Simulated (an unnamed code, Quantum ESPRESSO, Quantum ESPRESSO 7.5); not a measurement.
# 1T-SrClBr, 1 layer in a field-effect set-up

Wanted: induced charge and band edges of 1T-SrClBr, 1 layer beside a charged plate.

Method: plane-wave DFT, LDA, GBRV ultrasoft pseudopotentials (geometry by the unnamed code with PAW datasets; geometry under PBE), in Quantum ESPRESSO 7.5.

### Step 1. Set-up

The cell holds 3 atoms: 1 Br, 1 Sr and 1 Cl. Cell: a = 4.133 Å, b = 4.133 Å, c = 25.570 Å, α = 90.0°, β = 90.0°, γ = 120.0°. It derives from SrClBr. Vacuum lies along c.

This sheet is a model structure: its symmetry is held, and its stability is not tested here.

### Step 2. Geometry from the unnamed code

The geometry comes first, from a plane-wave PAW code, so that the later runs on this slab share one structure.

Input file input.yaml:

```yaml
crystal:
  lattice:
    - [4.133165, 0.0, 0.0]
    - [-2.0665825, 3.579425888, 0.0]
    - [0.0, 0.0, 25.5701222601]
  atoms:
    - { symbol: Br, position: [0.6666666667, 0.3333333333, 0.4301895739] }
    - { symbol: Sr, position: [0.0, 0.0, 0.5058808089] }
    - { symbol: Cl, position: [0.3333333333, 0.6666666667, 0.5698104261] }
kpoints:
  mp_grid: { grid: [6, 6, 1] }
hamiltonian:
  xc: pbe
scf:
  occupations: { method: fermi_dirac, width: 0.05 }
  convergence: { dr2_threshold: 1.0e-08 }
efield:
  axis: 3
  dipole_correction: true
  ramp_position: 0.97
  ramp_width: 0.04
relax:
  f_tol: 0.01
  cell: { fix: [c, alpha, beta] }
output:
  write_potential: true
  write_density: true
  volumetric_format: npy
```

The run is started by

```
dft run input.yaml --threads 4 --pin off --max-ram 8192MiB --backend cpu --events-out ev --progress --plain --runs-dir out
```

Numbers of over 12 decimals in the logs are rounded to 6 here.

Log:

```text
Warning: relax.cell: scf.convergence.dr2_threshold = 1e-8 eV is looser than the 3e-10 eV advised for a relaxation that steers and ends on the stress (1e-10 eV for each atom of the cell: 3). What an SCF threshold leaves in a stress goes as its square root, and in the free energy as the threshold itself, and one threshold admits the most on a small cell: [figures from the program's tests cut] Set scf.convergence.dr2_threshold to 3e-10 eV or tighter. The threshold is an SCF's pass mark: one that does not reach it within its budget of iterations ends unconverged, or closes short of it on a stop that the run arms, and scf.convergence.dr2_threshold's page says what that costs each kind of run
Engine: dft, aarch64-unknown-linux-gnu
Pseudopotentials: kind: paw
Pseudopotential: Br, paw, valence charge 7, recommended cutoff 420 eV (normal), Br.paw
Pseudopotential: Sr, paw, valence charge 10, recommended cutoff 420 eV (normal), Sr.paw
Pseudopotential: Cl, paw, valence charge 7, recommended cutoff 420 eV (normal), Cl.paw
Functional definition: PBE
  parameter kappa = 0.804
  parameter beta = 0.066725
  exchange = pbe_x(kappa = kappa, mu = beta*pi^2/3)
  correlation = pbe_c(beta = beta)
Crystal: 3 atoms, lattice volume = 378.294 Å³
Basis set: ecut = 420 eV, 7297 PW (Γ), exchange–correlation on 60×60×360 points (8 copies of the dense FFT grid, shifted against one another)
Bands: 16, of which v1, the nominal top of the filled ones, is band 12 counted from 1 (11 counted from 0)
Symmetry: 6 space group operations
Space group: P3m1 (ITA 156), of the structure as read, at distance tolerance 7.2e-5 Å
k-points: 7 of 36 (time reversal used)
Non-local potential: Br, projectors of the file, l = 0: 2, l = 1: 2, l = 2: 2
Non-local potential: Sr, projectors of the file, l = 0: 3, l = 1: 2, l = 2: 2
Non-local potential: Cl, projectors of the file, l = 0: 2, l = 1: 2, l = 2: 2
PAW form: soft (Blöchl's): semilocal exchange-correlation on the pseudo side does not see the compensation charge
PAW one-centre angular grid: Br, 110 points (default); XC on 64 Gauss nodes
PAW one-centre angular grid: Sr, 110 points (default); XC on 64 Gauss nodes
PAW one-centre angular grid: Cl, 110 points (default); XC on 64 Gauss nodes
Initial density: superposition of atomic densities (neutral atoms: chi_scale 0, normalization atom), corrected by the library's trained network
Initial wavefunctions: pseudopotential atomic-orbital guess
Functional: x = pbe(κ = 0.804, μ = 0.219515), c = pbe(β = 0.066725)
SCF iter   1: F=—  HF=-7413.511649 eV  |F-HF|=—  |Δ(HF+E_count)|=         —  Δρ=4.42e-4  dr2=6.17e-3  ethr=1.77e-3  p=0.035 e·Å  D=1.66e-2 V/Å  ΔV_dip=-0.42 eV  dr2_dipole=7.82e-6  V_vac-E_F(+/−)=4.82/5.25 eV  ⟨swp⟩=14.9  Hψ=1211  notcnv=0
efield: sawtooth ramp at fractional position 0.9700 (set: `efield.ramp_position`, or a place that a band, a saddle search or an elastic batch's reference lends), width 0.0400; the density the first Hamiltonian is built on has a dipole p = 0.035 e·Å; the dipole correction subtracts the counter field D = 1.66e-2 V/Å, which shifts the + side's vacuum level by -0.42 eV against the − side's; the planar-averaged density in the ramp window peaks in size at 3.9e-7 e/Å³
preconditioner: auto → none  [insulator: Δε(μ)=4.510 eV  Ē_g=13.538 eV  σ=0.050 eV  W_gap=1.00  n_scr=14 (ndim 8)  ℏωp=9.0 eV  f_vac=0.721  D(μ)=0.00/eV (n_scr^D=0)  ε∞_Penn≈1.4]
SCF iter   2: F=—  HF=-7413.515824 eV  |F-HF|=—  |Δ(HF+E_count)|=   4.18e-3  Δρ=7.21e-4  dr2=8.59e-3  ethr=2.57e-5  p=0.038 e·Å  D=1.80e-2 V/Å  ΔV_dip=-0.46 eV  dr2_dipole=8.92e-5  V_vac-E_F(+/−)=4.99/5.45 eV  ⟨swp⟩=3.4  Hψ=307  notcnv=0
SCF iter   3: F=—  HF=-7413.513932 eV  |F-HF|=—  |Δ(HF+E_count)|=   1.89e-3  Δρ=2.15e-4  dr2=5.48e-4  ethr=2.57e-5  p=0.033 e·Å  D=1.57e-2 V/Å  ΔV_dip=-0.40 eV  dr2_dipole=2.69e-7  V_vac-E_F(+/−)=4.99/5.39 eV  ⟨swp⟩=2.0  Hψ=157  notcnv=0
SCF iter   4: F=—  HF=-7413.514626 eV  |F-HF|=—  |Δ(HF+E_count)|=   6.94e-4  Δρ=1.97e-4  dr2=6.10e-4  ethr=2.28e-6  p=0.037 e·Å  D=1.79e-2 V/Å  ΔV_dip=-0.46 eV  dr2_dipole=1.01e-4  V_vac-E_F(+/−)=4.98/5.43 eV  ⟨swp⟩=3.7  Hψ=238  notcnv=0
SCF iter   5: F=—  HF=-7413.514474 eV  |F-HF|=—  |Δ(HF+E_count)|=   1.53e-4  Δρ=6.44e-5  dr2=7.76e-5  ethr=2.28e-6  p=0.030 e·Å  D=1.46e-2 V/Å  ΔV_dip=-0.37 eV  dr2_dipole=8.81e-6  V_vac-E_F(+/−)=5.04/5.41 eV  ⟨swp⟩=2.0  Hψ=154  notcnv=0
SCF iter   6: F=—  HF=-7413.514464 eV  |F-HF|=—  |Δ(HF+E_count)|=   9.42e-6  Δρ=1.95e-5  dr2=7.28e-6  ethr=3.23e-7  p=0.032 e·Å  D=1.52e-2 V/Å  ΔV_dip=-0.39 eV  dr2_dipole=2.43e-9  V_vac-E_F(+/−)=5.03/5.42 eV  ⟨swp⟩=2.1  Hψ=174  notcnv=0
SCF iter   7: F=—  HF=-7413.514502 eV  |F-HF|=—  |Δ(HF+E_count)|=   3.82e-5  Δρ=1.13e-5  dr2=1.80e-6  ethr=3.03e-8  p=0.032 e·Å  D=1.52e-2 V/Å  ΔV_dip=-0.39 eV  dr2_dipole=3.57e-11  V_vac-E_F(+/−)=5.03/5.42 eV  ⟨swp⟩=2.0  Hψ=135  notcnv=0
SCF iter   8: F=-7413.514502 eV  HF=-7413.514502 eV  |F-HF|=4.11e-9  |Δ(HF+E_count)|=   4.44e-7  Δρ=1.37e-6  dr2=8.94e-9  ethr=4.17e-11  p=0.032 e·Å  D=1.52e-2 V/Å  ΔV_dip=-0.39 eV  dr2_dipole=7.37e-10  V_vac-E_F(+/−)=5.04/5.42 eV  ⟨swp⟩=10.4  Hψ=1026  notcnv=0
SCF 1 converged in 8 iterations: F = -7413.514502 eV  dr2 = 8.94e-9
  greatest PAW one-centre occupation: 0.987 electrons in one spin orbital (limit 2), on the Sr atom at site 1 (counted from 0), in its partial waves of l = 0
relax step   1: F+E_penalty+E_count = -7413.51450195 eV  Δ(F+E_penalty+E_count) = +0.000e0 eV  max|allowed force component| = 5.213e-1 eV/Å  Δτ_max = 0.0000 Å  P = +0.279 GPa  Ω = 378.294 Å³  fix = [c, alpha, beta]  reactions: c -0.618 GPa  (8 SCF iters, accepted)
Crystal: 3 atoms, lattice volume = 403.533 Å³
Basis set: ecut = 420 eV, 7891 PW (Γ), exchange–correlation on 60×60×360 points (8 copies of the dense FFT grid, shifted against one another)
Initial density: handed on by an earlier stage of this run
Initial wavefunctions: those handed on with the density
iter 1 solved again at ethr=3.97e-4 eV; its pass at ethr=3.10e-3 eV (dr2=9.54e-2 eV) is discarded
SCF iter   1: F=—  HF=-7413.708502 eV  |F-HF|=—  |Δ(HF+E_count)|=         —  Δρ=2.77e-3  dr2=9.53e-2  ethr=3.97e-4  p=0.034 e·Å  D=1.52e-2 V/Å  ΔV_dip=-0.39 eV  dr2_dipole=5.47e-4  V_vac-E_F(+/−)=4.93/5.32 eV  ⟨swp⟩=1.6  Hψ=1020  notcnv=0
[...]
relax step   4: F+E_penalty+E_count = -7413.77256728 eV  Δ(F+E_penalty+E_count) = -2.041e-2 eV  max|allowed force component| = 5.146e-2 eV/Å  Δτ_max = 0.0510 Å  P = +0.060 GPa  Ω = 449.843 Å³  energy of the carried Pulay correction = -4.974e-4 eV  fix = [c, alpha, beta]  reactions: c +0.049 GPa  (7 SCF iters, accepted)
[...]
relax step   5: F+E_penalty+E_count = -7413.77295380 eV  Δ(F+E_penalty+E_count) = -3.865e-4 eV  max|allowed force component| = 6.732e-2 eV/Å  Δτ_max = 0.0132 Å  P = -0.010 GPa  Ω = 452.520 Å³  energy of the carried Pulay correction = -5.143e-4 eV  fix = [c, alpha, beta]  reactions: c -0.006 GPa  (6 SCF iters, accepted)
[...]
relax step   6: F+E_penalty+E_count = -7413.77337805 eV  Δ(F+E_penalty+E_count) = -4.242e-4 eV  max|allowed force component| = 4.672e-3 eV/Å  Δτ_max = 0.0083 Å  P = -0.001 GPa  Ω = 452.079 Å³  energy of the carried Pulay correction = -5.115e-4 eV  fix = [c, alpha, beta]  reactions: c -0.002 GPa  (6 SCF iters, accepted)
Basis set: ecut = 420 eV, 8815 PW (Γ), exchange–correlation on 64×64×360 points (8 copies of the dense FFT grid, shifted against one another)
Initial wavefunctions: pseudopotential atomic-orbital guess (no wavefunctions were taken with the density)
iter 1 solved again at ethr=6.41e-6 eV; its pass at ethr=3.10e-3 eV (dr2=1.54e-3 eV) is discarded
SCF iter   1: F=—  HF=-7413.774109 eV  |F-HF|=—  |Δ(HF+E_count)|=         —  Δρ=5.97e-5  dr2=1.78e-6  ethr=6.41e-6  p=0.040 e·Å  D=1.60e-2 V/Å  ΔV_dip=-0.41 eV  dr2_dipole=2.08e-12  V_vac-E_F(+/−)=4.71/5.12 eV  ⟨swp⟩=3.1  Hψ=1448  notcnv=0
efield: sawtooth ramp at fractional position 0.9700 (set: `efield.ramp_position`, or a place that a band, a saddle search or an elastic batch's reference lends), width 0.0400; the density the first Hamiltonian is built on has a dipole p = 0.040 e·Å; the dipole correction subtracts the counter field D = 1.60e-2 V/Å, which shifts the + side's vacuum level by -0.41 eV against the − side's; the planar-averaged density in the ramp window peaks in size at 1.3e-7 e/Å³
eigensolver tolerance schedule: the retry pair's looser diagonalisation over-reported the residual by 861.25 of it (diagonalisation noise at an unbounded share of the residual, at the tolerance the schedule requests for it); recorded, not acted on — ethr = c·dr2/N_el stays at c = 1.0e-1
preconditioner: auto → Resta (q_TF=auto, 1.673 Å⁻¹)  ε∞=1.4  [insulator: Δε(μ)=5.314 eV  Ē_g=13.512 eV  σ=0.050 eV  W_gap=1.00  n_scr=30 (ndim 8)  ℏωp=8.2 eV  f_vac=0.744  D(μ)=0.00/eV (n_scr^D=0)  ε∞_Penn≈1.4  vacuum switching on, ρ_ref=1.3e-2 e/Å³]
SCF iter   2: F=—  HF=-7413.774334 eV  |F-HF|=—  |Δ(HF+E_count)|=   2.25e-4  Δρ=3.06e-5  dr2=4.62e-7  ethr=7.43e-9  p=0.040 e·Å  D=1.60e-2 V/Å  ΔV_dip=-0.41 eV  dr2_dipole=1.21e-11  V_vac-E_F(+/−)=4.71/5.12 eV  ⟨swp⟩=3.4  Hψ=246  notcnv=0
SCF iter   3: F=—  HF=-7413.774398 eV  |F-HF|=—  |Δ(HF+E_count)|=   6.39e-5  Δρ=3.68e-6  dr2=1.00e-7  ethr=1.92e-9  p=0.040 e·Å  D=1.60e-2 V/Å  ΔV_dip=-0.41 eV  dr2_dipole=1.23e-12  V_vac-E_F(+/−)=4.71/5.12 eV  ⟨swp⟩=2.0  Hψ=175  notcnv=0
SCF iter   4: F=-7413.774398 eV  HF=-7413.774398 eV  |F-HF|=8.35e-9  |Δ(HF+E_count)|=   4.79e-7  Δρ=7.66e-7  dr2=1.73e-9  ethr=4.17e-11  p=0.040 e·Å  D=1.60e-2 V/Å  ΔV_dip=-0.41 eV  dr2_dipole=1.19e-11  V_vac-E_F(+/−)=4.71/5.12 eV  ⟨swp⟩=14.9  Hψ=1093  notcnv=0
SCF 7 converged in 4 iterations: F = -7413.774398 eV  dr2 = 1.73e-9
relax step   7: F+E_penalty+E_count = -7413.77439805 eV  Δ(F+E_penalty+E_count) = -1.020e-3 eV  max|allowed force component| = 4.796e-3 eV/Å  Δτ_max = 0.0000 Å  P = +0.002 GPa  Ω = 452.079 Å³  fix = [c, alpha, beta]  reactions: c -0.001 GPa  stress off target by 3.94e-3 GPa on what of the cell is left free  SCF on the basis re-selected at this cell (its energy is not comparable with the rows above)  (4 SCF iters)
basis re-selected at this cell: Δ(F+E_penalty+E_count) = -1.020e-3 eV, ΔP = +0.004 GPa vs the last step (what re-selecting the basis moved, of the pressure what is left beyond the Pulay correction that the steps carried, after the strain that the cell walked since its last selection, with what the two solves' SCF thresholds leave and, on support functions, any second-order correction that the steps lacked; it is no measure of the basis error at this ecutwfc). The dense FFT grid was sized anew with the basis: this SCF ran on 32×32×180 points, the steps before it on 30×30×180, so part of this shift can come from that change (see relax.cell in the input reference). [rest of the remark cut]
WARN: The output density's exchange-correlation potential varies sharply where the density is thin. Do not read a vacuum level from v_tot or v_xc, or from such a field of the output density. On a cell that repeats whose density bears no net charge and no dipole along the vacuum's axis use v_es (v_loc + v_h of the components); under efield.dipole_correction with no amplitude use v_es + v_field, which holds any externa [...]
SCF converged after 4 iterations
Free energy (F): -7413.774398 eV
Harris-Foulkes:  -7413.774398 eV  (|F-HF|=8.35e-9)
Internal energy: -7413.774398 eV  (E = F + TS)
E sigma→0 (E₀):  -7413.774398 eV
Fermi energy:    -2.791151 eV
Dipole field:    D = 0.016012 V/Å  (p = 0.040004 e·Å, saw-weighted, corrected)
Work function:   Φ+ = 4.7083 eV   Φ− = 5.1178 eV
Levels:          The Fermi level and band energies are counted from a zero that moves with the ramp; work functions are not
--- Per-component energies (eV) ---
  E_band       = -345.225434
  E_kinetic    = 539.591391
  E_local      = -9829.495834  (includes V_loc(G=0)·N_el)
  E_nonlocal   = 300.690649
  E_hartree    = 4540.884021
  E_xc         = -545.689903
  E_vxc        = -388.469287  (∫ρ·V_xc dr)
  E_paw        = -5600.608407  (= ΣΔE_a)
  E_vpaw       = -49.189673  (= ΣTr[D̂ρ^β])
  E_aug_tail   = 0.000089  (compensation charges beyond the density's cutoff)
  E_efield     = 0.000320  (sawtooth field / dipole correction)
  E_vefield    = -0.121085  (∫n·V_field dr)
  E_ewald      = 3180.853275
  E_smearing   = -0.000000  (= −TS)
  E_closure    = 0.000000  (closes the sum)
  Σ components = -7413.774398   (vs F -7413.774398, Δ=0.00e0)
--- Forces (eV/Å), atoms counted from 1 ---
  atom   1  Br     0.00000000    -0.00000000     0.00339265
  atom   2  Sr     0.00000000     0.00000000    -0.00479666
  atom   3  Cl     0.00000000     0.00000000     0.00140316
  max |Σ_I F_I| component: 8.46e-7 eV/Å
--- Stress (GPa, compression-positive) ---
        0.003936       0.000000       0.000000
       -0.000000       0.003936      -0.000000
        0.000000      -0.000000      -0.001267
  P = ⅓ Tr σ = 0.0022 GPa (0.022 kbar)
--- Band table (eV; the first three rows and the last of 7) ---
  k-point 0: bands = [... 8 lower, -6.6929, -5.6248, -5.5185, -5.5185, -0.2044, 0.9323, 0.9323, 1.1626]
  k-point 1: bands = [... 8 lower, -6.6595, -5.8011, -5.5906, -5.5305, 0.2770, 0.7236, 1.2319, 1.2797]
  k-point 2: bands = [... 8 lower, -6.5995, -6.0288, -5.7179, -5.5692, 0.2823, 1.3687, 1.7000, 1.9004]
  k-point 6: bands = [... 8 lower, -6.5523, -6.0116, -5.9104, -5.7206, 1.0669, 1.0921, 1.4930, 2.6759]
--- Relaxed structure (6 steps of the walk, 6 accepted, 1 SCFs on fresh bases) ---
  F+E_penalty+E_count = -7413.77439805 eV   max|allowed force component| = 4.796e-3 eV/Å   (the final SCF, on the basis selected at the relaxed cell)
  cell:  # Å, volume = 452.0790 Å³
    - [4.518304, 0, 0]
    - [-2.259152, 3.912966, 0]
    - [0, 0, 25.5701222601]
  atoms:
    - { symbol: Br, position: [0.666667, 0.333333, 0.442175] }
    - { symbol: Sr, position: [-3.4473457512919375e-19, 0, 0.505379] }
    - { symbol: Cl, position: [0.333333, 0.666667, 0.558326] }
```

Wall time 16 s (4 threads of Arm Neoverse N1, shared host); peak memory 0.64 GiB; 56 s of CPU time.

The steps of the relaxation:

| step | energy less that of the first step (eV) | largest force component (eV/Å) | pressure (GPa) | volume (Å³) |
| --- | --- | --- | --- | --- |
| 1 | 0.0000 | 0.5213 | 0.28 | 378.29 |
| 2 | -0.1692 | 0.0971 | 0.51 | 403.53 |
| 3 | -0.2377 | 0.1549 | 0.27 | 429.42 |
| 4 | -0.2581 | 0.0515 | 0.06 | 449.84 |
| 5 | -0.2585 | 0.0673 | -0.01 | 452.52 |
| 6 | -0.2589 | 0.0047 | 0.00 | 452.08 |
| 7* | -0.2599 | 0.0048 | 0.00 | 452.08 |

Relaxation steps marked * repeat the geometry before them on a plane-wave basis chosen anew for their cell, so energy and pressure can jump there.

Forces are held to the 6 operations that the run works with; a distortion that breaks them can't arise in this run.

| cell as run | before | after | change |
| --- | --- | --- | --- |
| a (Å) | 4.133 | 4.518 | +9.3 % |
| b (Å) | 4.133 | 4.518 | +9.3 % |

The atoms that moved most (Å, along periodic axes as changes of fractional coordinates times the final cell, across vacuum about the mean position):

| atom | dx | dy | dz | length |
| --- | --- | --- | --- | --- |
| Br1 | 0.000 | 0.000 | 0.306 | 0.306 |
| Cl3 | 0.000 | 0.000 | -0.294 | 0.294 |
| Sr2 | 0.000 | 0.000 | -0.013 | 0.013 |

Final coordinates:

```
Br Sr Cl
1.0
     4.51830    0.00000    0.00000
    -2.25915    3.91297    0.00000
     0.00000    0.00000   25.57012
Br Sr Cl
1 1 1
Direct
  0.66667 0.33333 0.44218
  0.00000 0.00000 0.50538
  0.33333 0.66667 0.55833
```

This step gave:

```
free energy                                                      : -7413.7744 eV
Fermi energy                                                     : -2.791 eV
gap by band count                                                : 5.314 eV
symmetry operations                                              : 6
dipole along the normal                                          : 0.04000 e·Å
vacuum level at the upper face over a Fermi level inside the gap : 4.708 eV
vacuum level at the lower face over a Fermi level inside the gap : 5.118 eV
```

[end of part 1 of 7]

[Logs are printed without paths, hosts, clocks, repeated set-up lines and the standing remarks that a program may print on its own settings, such as how far it seeks lower states.]

[Hosts, paths, dates, database ids (printed as entryN), source tags and the programs' standing remarks are cut or masked in the printed files.]

[Maps of the electrostatic potential energy from the unnamed code leave out the sawtooth potential of an applied field or a dipole correction, so their vacuum need not be flat; planar profiles and work functions include it.]
